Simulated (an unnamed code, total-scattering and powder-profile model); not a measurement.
## What does this PDF say?

The sample is crystalline TiBiRu4. Simulated PDF in the usual small-box form: Gaussian pair peaks weighted by bi bj/⟨b⟩² (atomic numbers for X-rays), the baseline −4πρ₀r, resolution damping and a Fourier cut at Qmax. Settings: X-ray weights (bi = Z), Uiso Bi 0.0058, Ru 0.0092, Ti 0.0108 Å², Qmax 30 Å⁻¹, Qdamp 0.03 Å⁻¹, Qbroad 0 Å⁻¹, δ₂ 1 Å², r up to 15.0 Å.

```text
 1.00  -0.74   1.20  -0.88   1.40  -1.03   1.60  -1.18
 1.80  -1.32   2.00  -1.47   2.20  -1.56   2.40  -0.87
 2.60   1.74   2.80   3.74   3.00   1.70   3.20  -0.72
 3.40   2.80   3.60  -0.94   3.80  -2.74   4.00  -2.87
 4.20  -2.30   4.40   0.33   4.60   1.59   4.80  -0.28
 5.00   3.37   5.20   0.74   5.40   1.73   5.60   1.16
 5.80  -0.21   6.00  -2.46   6.20  -3.74   6.40  -3.34
 6.60  -1.53   6.80   4.36   7.00   3.19   7.20   0.48
 7.40   1.65   7.60  -0.40   7.80   0.64   8.00  -0.07
 8.20  -1.02   8.40  -2.48   8.60  -2.38   8.80  -0.10
 9.00   0.48   9.20   0.05   9.40   0.37   9.60   2.99
 9.80   0.53  10.00   0.55  10.20  -0.56  10.40  -0.11
10.60   0.28  10.80  -2.60  11.00  -0.70  11.20  -1.34
11.40   2.98  11.60   1.63  11.80  -0.17  12.00   0.31
12.20   0.11  12.40  -1.41  12.60  -0.95  12.80   0.23
13.00  -1.88  13.20  -0.51  13.40   0.49  13.60   0.32
13.80   1.80  14.00   1.47  14.20   2.21  14.40  -0.99
14.60  -0.61  14.80  -0.02  15.00  -0.84
```
(pairs of r in Å and G in Å⁻²)

**Question.** Assign the peaks at low r and give the coordination.

| maximum (Å) | G (Å⁻²) | heaviest pairs near it |
| --- | --- | --- |
| 2.77 | 3.8 | Ru–Ru 2.589 to 2.892 Å, 6 per Ru on average; Bi–Ru 2.781 Å, 2 per Bi on average; Ru–Ti 2.497 to 2.752 Å, 2 per Ru on average |
| 3.41 | 2.8 | Bi–Ru 3.405 Å, 8 per Bi on average; Bi–Ti 3.472 Å, 4 per Bi on average |

Weights bi bj/⟨b⟩² an atom pair: Bi–Bi 3.14, Bi–Ru 1.67, Bi–Ti 0.83, Ru–Ru 0.88, Ru–Ti 0.44, Ti–Ti 0.22.

Further pairs under 3.3 Å, not among the heaviest above: Ru–Ru 2.982 Å, 0.5 per Ru; Bi–Ru 2.987 Å, 4 per Bi.

Below the shortest distance G follows −4πρ₀r with ρ₀ = 0.0586 Å⁻³, a slope of -0.737 Å⁻³. The cut at Qmax adds ripples of period 2π/Qmax = 0.21 Å.

The structure:

Space group Cmmm (no. 65), a = 5.1771 Å, b = 8.5434 Å, c = 4.6276 Å.

```csv
site,atom,x,y,z
2a,Bi,0,0,0
4f,Ru,1/4,1/4,1/2
4i,Ru,1/2,0.1745,0
2c,Ti,1/2,0,1/2
```

A made-up structure: cell and coordinates come from a PBE relaxation of a made-up starting structure.

Run time: 40 s on 4 threads of Intel Xeon Platinum 8488C (Sapphire Rapids), shared host (unnamed code, cell relaxation, PBE, TiBiRu4, 6 atoms, k-mesh 6×6×6, cutoff 420 eV).

[Logs are printed without paths, hosts, clocks, repeated set-up lines and the standing remarks that a program may print on its own settings, such as how far it seeks lower states.]

[A formula made up here can match a known compound.]
